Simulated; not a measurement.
# W2CO2 monolayer: phonons and vibrational spectra

The cell of W2CO2 monolayer is at rest. What are its phonons? After the zone centre comes a 4×4×1 q mesh on a 20×20×1 k mesh.

Main program and level: unnamed code; DFT PBE, scalar-relativistic, plane waves, PAW.

### Step 1. Starting point

The cell holds 5 atoms: 1 C, 2 W and 2 O. Cell: a = 3.113 Å, b = 3.113 Å, c = 32.600 Å, α = 90.0°, β = 90.0°, γ = 120.0°. Vacuum lies along c.

### Step 2. Modes at Γ

The cell comes from relaxations at this level that are not shown. The zone centre comes first: it holds the modes that light can see, as far as symmetry allows. No field response is asked, since the mesh shows no gap.

input.yaml

```yaml
crystal:
  lattice:
    - [3.112564471, 0.0, 0.0]
    - [-1.5562822355, 2.6955599028, 0.0]
    - [0.0, 0.0, 32.6]
  atoms:
    - { symbol: C, position: [0.0, 0.0, 0.3067484663] }
    - { symbol: W, position: [0.3333333333, 0.6666666667, 0.3406255946] }
    - { symbol: W, position: [0.6666666667, 0.3333333333, 0.2728713379] }
    - { symbol: O, position: [0.6666666667, 0.3333333333, 0.3754018262] }
    - { symbol: O, position: [0.3333333333, 0.6666666667, 0.2380951064] }
  periodic: [true, true, false]
kpoints:
  mp_grid: { grid: [18, 18, 1] }
hamiltonian:
  xc: pbe
scf:
  occupations: { method: methfessel_paxton, width: 0.15 }
output:
  eigenvalues: true
phonons:
  method: dfpt
```

On the command line:

```console
dft run input.yaml --threads 8 --pin off --max-ram 14336MiB --backend cpu --events-out ev --progress --plain --runs-dir out
```

Numbers of over 12 decimals in the logs are rounded to 6 here.

Output:

```text
Warning: crystal.symmetry: narrowed to the stabiliser of the run's FFT grids — unitary ops 12 → 6. A phonons.method: dfpt run fills in the rows of the dynamical matrix that it does not solve by its symmetry operations, which is exact only for operations that map its FFT grids onto themselves: filled in by any other, the frequencies could depend on the order in which like atoms are typed, or, by more than the grids' own error, on where the crystal sits among the grids' points. Excluded: 6 operations. The run can therefore solve more perturbations, solve them on more k-points, or both, and cost more. [rest of the remark cut]
Engine: dft, aarch64-unknown-linux-gnu
Pseudopotentials: kind: paw
Pseudopotential: C, paw, valence charge 4, recommended cutoff 420 eV (normal), C.paw
Pseudopotential: W, paw, valence charge 14, recommended cutoff 420 eV (normal), W.paw
Pseudopotential: O, paw, valence charge 6, recommended cutoff 420 eV (normal), O.paw
Functional definition: PBE
  parameter kappa = 0.804
  parameter beta = 0.066725
  exchange = pbe_x(kappa = kappa, mu = beta*pi^2/3)
  correlation = pbe_c(beta = beta)
Crystal: 5 atoms, lattice volume = 273.517 Å³
Basis set: ecut = 420 eV, 5317 PW (Γ), exchange–correlation on 48×48×450 points (8 copies of the dense FFT grid, shifted against one another)
Bands: 27, of which v1, the nominal top of the filled ones, is band 22 counted from 1 (21 counted from 0)
Symmetry: 12 space group operations
k-points: 91 of 324 (irreducible under 2 space group operations, time reversal used)
Non-local potential: C, projectors of the file, l = 0: 2, l = 1: 2, l = 2: 1
Non-local potential: W, projectors of the file, l = 0: 3, l = 1: 2, l = 2: 2, l = 3: 1
Non-local potential: O, projectors of the file, l = 0: 2, l = 1: 2, l = 2: 1
PAW form: soft (Blöchl's): semilocal exchange-correlation on the pseudo side does not see the compensation charge
PAW one-centre angular grid: C, 110 points (default); XC on 64 Gauss nodes
PAW one-centre angular grid: W, 590 points (default); XC on 64 Gauss nodes
PAW one-centre angular grid: O, 110 points (default); XC on 64 Gauss nodes
Initial density: superposition of atomic densities (neutral atoms: chi_scale 0, normalization atom), corrected by the library's trained network
Initial wavefunctions: pseudopotential atomic-orbital guess
Functional: x = pbe(κ = 0.804, μ = 0.219515), c = pbe(β = 0.066725)
SCF iter   1: F=—  HF=-22154.794386 eV  |F-HF|=—  |Δ(HF+E_count)|=         —  Δρ=5.13e-3  dr2=7.16e-2  ethr=1.77e-3  ⟨swp⟩=13.3  Hψ=19884  notcnv=0
preconditioner: auto → LDOS  [metal: Δε(μ)=0.069 eV  Ē_g=9.391 eV  σ=0.150 eV  W_gap=0.35  n_scr=20 (ndim 8)  ℏωp=11.9 eV  f_vac=0.780  D(μ)=1.63/eV (n_scr^D=10)  β→1.0]
SCF iter   2: F=—  HF=-22154.795897 eV  |F-HF|=—  |Δ(HF+E_count)|=   1.51e-3  S|Δr|=    0.00e0  Δρ=3.53e-3  dr2=3.14e-2  ethr=1.63e-4  ⟨swp⟩=3.6  Hψ=7423  notcnv=0  defer=16
SCF iter   3: F=—  HF=-22154.788532 eV  |F-HF|=—  |Δ(HF+E_count)|=   7.37e-3  S|Δr|=    0.00e0  Δρ=6.26e-4  dr2=8.75e-4  ethr=7.14e-5  ⟨swp⟩=3.3  Hψ=5430  notcnv=0  defer=16
SCF iter   4: F=—  HF=-22154.788657 eV  |F-HF|=—  |Δ(HF+E_count)|=   1.25e-4  S|Δr|=    0.00e0  Δρ=1.31e-4  dr2=5.29e-5  ethr=1.99e-6  ⟨swp⟩=3.1  Hψ=5629  notcnv=0  defer=16
SCF iter   5: F=—  HF=-22154.788651 eV  |F-HF|=—  |Δ(HF+E_count)|=   6.87e-6  S|Δr|=    0.00e0  Δρ=2.82e-5  dr2=1.21e-6  ethr=1.20e-7  ⟨swp⟩=3.3  Hψ=5710  notcnv=0  defer=16
SCF iter   6: F=—  HF=-22154.788474 eV  |F-HF|=—  |Δ(HF+E_count)|=   1.77e-4  S|Δr|=    0.00e0  Δρ=6.98e-6  dr2=1.08e-7  ethr=2.75e-9  ⟨swp⟩=4.0  Hψ=6519  notcnv=0  defer=16
SCF iter   7: F=—  HF=-22154.788474 eV  |F-HF|=—  |Δ(HF+E_count)|=   4.29e-7  S|Δr|=    0.00e0  Δρ=1.55e-6  dr2=4.66e-9  ethr=2.44e-10  ⟨swp⟩=3.6  Hψ=5552  notcnv=0  defer=15
SCF iter   8: F=—  HF=-22154.788474 eV  |F-HF|=—  |Δ(HF+E_count)|=   7.21e-8  S|Δr|=    0.00e0  Δρ=3.78e-7  dr2=3.36e-10  ethr=1.06e-11  ⟨swp⟩=3.3  Hψ=6043  notcnv=0  defer=13
SCF iter   9: F=—  HF=-22154.788474 eV  |F-HF|=—  |Δ(HF+E_count)|=   2.21e-9  S|Δr|=    0.00e0  Δρ=8.30e-8  dr2=1.70e-11  ethr=1.00e-12  ⟨swp⟩=3.9  Hψ=6309  notcnv=0  defer=13
SCF iter  10: F=-22154.788474 eV  HF=-22154.788474 eV  |F-HF|=8.37e-11  |Δ(HF+E_count)|=  1.16e-10  S|Δr|=    0.00e0  Δρ=1.91e-8  dr2=8.32e-13  ethr=1.00e-12  ⟨swp⟩=17.9  Hψ=22622  notcnv=0
SCF 1 converged in 10 iterations: F = -22154.788474 eV  dr2 = 8.32e-13
  greatest PAW one-centre occupation: 1.000 electrons in one spin orbital (limit 2), on the W atom at site 2 (counted from 0), in its partial waves of l = 0
DFPT response loops at Γ: preconditioner auto → none (partly filled bands, converged f_vac=0.778); β = 0.50; Broyden in place of MSR1
SCF converged after 10 iterations
Stability not checked: this state was not tested for a lower state beside it, because cold or Methfessel-Paxton smearing, or corrected tetrahedra, fill the levels in a way that the test cannot read (fill_not_monotonic; see scf.lower_state_search)
Free energy (F): -22154.788474 eV
Harris-Foulkes:  -22154.788474 eV  (|F-HF|=8.37e-11)
Internal energy: -22154.788740 eV  (E = F + TS)
E sigma→0 (E₀):  -22154.788541 eV
Entropy (-TS):   0.000266 eV (0.053 meV/atom)
Fermi energy:    -5.874738 eV
Step filling:    the computed levels leave a gap of 0.0422 eV = 0.3 smearing widths at the electron count; against every level under it full and every level over it empty, smearing changes F+E_penalty+E_count by -0.014 meV and its σ→0 estimate by -0.081 meV
--- Per-component energies (eV) ---
  E_band       = -1253.494519
  E_kinetic    = 1341.836239
  E_local      = -135280.074107  (includes V_loc(G=0)·N_el)
  E_nonlocal   = 121.809603
  E_hartree    = 66807.701983
  E_xc         = -729.985902
  E_vxc        = -726.023566  (∫ρ·V_xc dr)
  E_paw        = -17538.920208  (= ΣΔE_a)
  E_vpaw       = -326.451339  (= ΣTr[D̂ρ^β])
  E_aug_tail   = 0.004704  (compensation charges beyond the density's cutoff)
  E_ewald      = 63122.838947
  E_smearing   = 0.000266  (= −TS)
  E_closure    = 0.000000  (closes the sum)
  Σ components = -22154.788474   (vs F -22154.788474, Δ=0.00e0)
--- Band table (eV; the first three rows and the last of 91) ---
  k-point 0: bands = [... 18 lower, -8.6835, -8.6835, -8.4329, -8.4329, -6.6401, -5.1645, -5.1645, -4.4171, ... 1 higher]
  k-point 1: bands = [... 18 lower, -9.0951, -8.7016, -8.1252, -8.0165, -6.6086, -5.1168, -5.1153, -4.3528, ... 1 higher]
  k-point 2: bands = [... 18 lower, -9.5514, -8.6318, -8.0201, -7.5427, -6.4403, -5.0030, -4.9583, -4.1607, ... 1 higher]
  k-point 90: bands = [... 18 lower, -10.4307, -9.8204, -7.3501, -6.5925, -5.2310, -4.1469, -3.9743, -3.5765, ... 1 higher]
--- Phonons (Γ-DFPT): 10 representative perturbations + reference, on 91 of 324 k-points (Σ response iterations 56) ---
  ASR residual: 3.006e-5 → 0.000e0 eV/Å²; symmetrization residual: 9.935e-6 eV/Å²
  The last average, over the group as it would stand without the narrowing to the FFT grids, took up to 3.671e-6 eV/Å² of the zone centre's force constants
  ASR residual per site (eV/Å²): 2.02e-5 3.01e-5 2.78e-5 1.67e-5 1.91e-5
  Γ frequencies (cm⁻¹): 0.00 0.00 0.00 118.65 118.65 218.14 316.51 316.51 339.21 339.21 516.40 535.42 642.05 776.82 776.82
  non-analytic LO–TO correction: not included (Born effective charges unavailable; polar crystals: no LO–TO splitting at Γ)
```

Run time: 1.9 min. Hardware: 8 threads of Arm Neoverse V2, shared host; peak memory 2.4 GiB.

In the SCF lines HF is the Harris–Foulkes energy and dr2 the Hartree energy of the density residual, in eV; the loop may stop once dr2 is under the threshold and the program's other checks hold. Hψ counts applications of the Hamiltonian.

This step gave:

```
gap on the k-mesh                                       : 0 eV
sum-rule residual before enforcement                    : 3.01e-5 eV/Å²
point group                                             : -3m
area per atom                                           : 1.678 Å²
highest optical mode at the zone centre (no LO-TO term) : 776.8 cm⁻¹
lowest optical zone-centre mode                         : 118.7 cm⁻¹
```

Patterns of degenerate modes are one choice out of their space. Modes at Γ, with each element's share of the kinetic energy:

```tsv
mode	frequency (cm⁻¹)	symmetry	C %	W %	O %
1	0.0	acoustic	3	89	8
2	0.0	acoustic	3	89	8
3	0.0	acoustic	3	89	8
4	118.7	Eg	0	99	1
5	118.7	Eg	0	99	1
6	218.1	A1g	0	92	8
7	316.5	Eu	0	9	91
8	316.5	Eu	0	9	91
9	339.2	Eg	0	1	99
10	339.2	Eg	0	1	99
11	516.4	A2u	8	10	82
12	535.4	A1g	0	8	92
13	642.0	A2u	89	1	11
14	776.8	Eu	97	2	1
15	776.8	Eu	97	2	1
```

Displacements in mode 5 (118.7 cm⁻¹), the largest set to 1:
```
C1   0.00  0.00  0.00
W2   0.00 -1.00  0.00
W3   0.00  1.00  0.00
O4   0.00 -0.26  0.00
O5   0.00  0.26  0.00
```

Displacements in mode 6 (218.1 cm⁻¹), the largest set to 1:
```
C1   0.00  0.00  0.00
W2   0.00  0.00 -1.00
W3   0.00  0.00  1.00
O4   0.00  0.00 -0.97
O5   0.00  0.00  0.97
```

Before it was imposed, the acoustic sum rule was missed by 3.0e-5 eV/Å². Small misses are needed for a sound result but don't prove that mesh and cutoff are converged. The lowest optical mode is real, 119 cm⁻¹.

### Step 3. The dispersion

Stability and thermal properties need the whole zone. Linear response on a 4×4×1 q mesh gives force constants as far as a supercell of that size would.

Changes to input.yaml since step 2:

```diff
@@ -13,3 +13,3 @@
 kpoints:
-  mp_grid: { grid: [18, 18, 1] }
+  mp_grid: { grid: [20, 20, 1] }
 hamiltonian:
@@ -22 +22,10 @@
   method: dfpt
+  qmesh: [4, 4, 1]
+  temperatures: { t_max: 1000, t_step: 50 }
+  qpath:
+    path:
+      - [0.0, 0.0, 0.0]
+      - [0.5, 0.0, 0.0]
+      - [0.33333333, 0.33333333, 0.0]
+      - [0.0, 0.0, 0.0]
+    npoints: 10
```

Output:

```text
[...]
Crystal: 5 atoms, lattice volume = 273.517 Å³
Basis set: ecut = 420 eV, 5317 PW (Γ), exchange–correlation on 48×48×450 points (8 copies of the dense FFT grid, shifted against one another)
Bands: 27, of which v1, the nominal top of the filled ones, is band 22 counted from 1 (21 counted from 0)
Symmetry: 12 space group operations
k-points: 44 of 400 (irreducible under 6 space group operations, time reversal used)
[...]
SCF iter   1: F=—  HF=-22154.794105 eV  |F-HF|=—  |Δ(HF+E_count)|=         —  Δρ=5.22e-3  dr2=7.47e-2  ethr=1.77e-3  ⟨swp⟩=13.1  Hψ=9521  notcnv=0
[...]
SCF iter  10: F=-22154.787716 eV  HF=-22154.787716 eV  |F-HF|=2.55e-11  |Δ(HF+E_count)|=  1.31e-10  S|Δr|=    0.00e0  Δρ=2.67e-8  dr2=1.63e-12  ethr=1.00e-12  ⟨swp⟩=18.5  Hψ=11433  notcnv=0
SCF 1 converged in 10 iterations: F = -22154.787716 eV  dr2 = 1.63e-12
[...]
phonons: the bands overlap, so this run is a metal and interpolates without the dipole-dipole term. If the crystal is really an insulator or semiconductor, its LO-TO splitting is missing
NSCF: frozen V_eff on 44 k-points
[...]
DFPT response loops at q = (0, 0, 0) (fractional): preconditioner auto → none (partly filled bands, converged f_vac=0.778); β = 0.50; Broyden in place of MSR1
[...]
SCF converged after 10 iterations
[...]
Free energy (F): -22154.787716 eV
[...]
Internal energy: -22154.785502 eV  (E = F + TS)
E sigma→0 (E₀):  -22154.787162 eV
Entropy (-TS):   -0.002213 eV (-0.443 meV/atom)
Fermi energy:    -5.890397 eV
[...]
--- Band table (eV; the first three rows and the last of 44) ---
  k-point 0: bands = [... 18 lower, -8.6859, -8.6859, -8.4401, -8.4401, -6.6459, -5.1720, -5.1720, -4.4227, ... 1 higher]
  k-point 1: bands = [... 18 lower, -9.0503, -8.7141, -8.1572, -8.0719, -6.6219, -5.1335, -5.1315, -4.3707, ... 1 higher]
  k-point 2: bands = [... 18 lower, -9.4714, -8.6365, -8.0269, -7.6380, -6.4934, -5.0345, -5.0075, -4.2154, ... 1 higher]
  k-point 43: bands = [... 18 lower, -10.5537, -10.2460, -6.7785, -6.3587, -6.3524, -4.0557, -4.0007, -3.3358, ... 1 higher]
--- Phonons (Γ-DFPT): 10 representative perturbations + reference (Σ response iterations 52) ---
  ASR residual: 3.142e-5 → 0.000e0 eV/Å²; symmetrization residual: 5.389e-6 eV/Å²
[...]
ASR residual per site (eV/Å²): 1.58e-5 3.14e-5 2.91e-5 1.23e-5 1.23e-5
[...]
--- Phonons (arbitrary-q DFPT): 4 irreducible q on the 4×4×1 mesh ---
  q = [0.0000, 0.0000, 0.0000] (star 1, of the zone-centre solve; hermiticity 3.36e-7, symmetrization 1.38e-13, taken by the last average 4.41e-8): -0.00 -0.00 -0.00 129.27 129.27 218.47 315.43 315.43 348.27 348.27 516.78 533.00 635.99 777.39 777.39
  q = [0.0000, 0.2500, 0.0000] (star 6, 15 solved perturbations on 210 of 400 k-point pairs; hermiticity 5.28e-7, symmetrization 5.25e-11, taken by the last average 2.22e-7): -65.07 -52.50 66.67 104.59 116.25 185.86 316.54 328.78 353.62 387.59 485.14 504.36 645.45 778.27 781.15
[...]
q = [0.2500, 0.2500, 0.0000] (star 6, 10 solved perturbations in 3050 linear systems a pass and spin channel, the states on 400 of 400 k-point pairs; hermiticity 4.22e-7, symmetrization 7.18e-11, taken by the last average 1.68e-7): -131.81 -48.19 60.88 113.65 137.97 198.97 319.11 363.13 374.74 382.12 468.23 473.42 639.71 766.40 787.00
  sum rule: each row above includes the acoustic sum rule's correction from the zone centre's row sums; it moved no ω² by more than (0.60 cm⁻¹)²
  mesh force constants: q→R imaginary residual 5.80e-18; ASR residual 3.142e-5 → 0.000e0 eV/Å²; symmetrization residual 2.842e-14 eV/Å²
  interpolated dispersion: 31 rows × 15 modes
  density of states and harmonic sums: on the 24×24×1 q-mesh, interpolated from the force constants of a 4×4×1 supercell (no non-analytic term)
  largest difference from the sums on the solved wave vectors: F 7.50e-2 eV, S 9.34e-5 and C_V 1.91e-5 eV/K
  zero-point energy: 0.314852 eV/cell   skipped modes (ω ≤ 0): 115, of them read as no rigid motion or as one in doubt: 112 (1.844e0 modes/cell left out, lowest -131.81 cm⁻¹)   left out of the sums: 1.23e-1 of the cell's modes: C_V's classical limit lies that fraction below 3 k_B per atom; for a crystal, a wire or a layer, F and S can be off by more, and a phonons.interpolated_qmesh denser along its periods is the remedy for the sampling
```

The job ended after 15 min (8 threads; peak memory 5.7 GiB; 1.9 h of CPU time).

This step gave:

```
sum-rule residual before enforcement                    : 3.14e-5 eV/Å²
lowest frequency on the path                            : -132.8 cm⁻¹
highest frequency on the path or at a solved wavevector : 787.6 cm⁻¹
highest optical mode at the zone centre (no LO-TO term) : 777.4 cm⁻¹
lowest optical zone-centre mode                         : 129.3 cm⁻¹
lowest mode on the q mesh (acoustic modes at Γ apart)   : -131.8 cm⁻¹
```

Frequencies (cm⁻¹) solved at each irreducible wavevector; negative means imaginary. Frequencies by wavevector, by row:

```tsv
q in reciprocal lattice units	star	mode 1	mode 2	mode 3	mode 4	mode 13	mode 14	mode 15
0 0 0	1	0	0	0	129.3	636	777.4	777.4
0 0.25 0	6	-65.1	-52.5	66.7	104.6	645.5	778.3	781.1
0 -0.5 0	3	-89.6	-81.5	91.5	118.2	647.6	762.8	770.1
0.25 0.25 0	6	-131.8	-48.2	60.9	113.7	639.7	766.4	787
```

(Part 1 of 2 ends here.)

[Logs are printed without paths, hosts, clocks, repeated set-up lines and the standing remarks that a program may print on its own settings, such as how far it seeks lower states.]

[Hosts, paths, dates, database ids (printed as entryN), source tags and the programs' standing remarks are cut or masked in the printed files.]
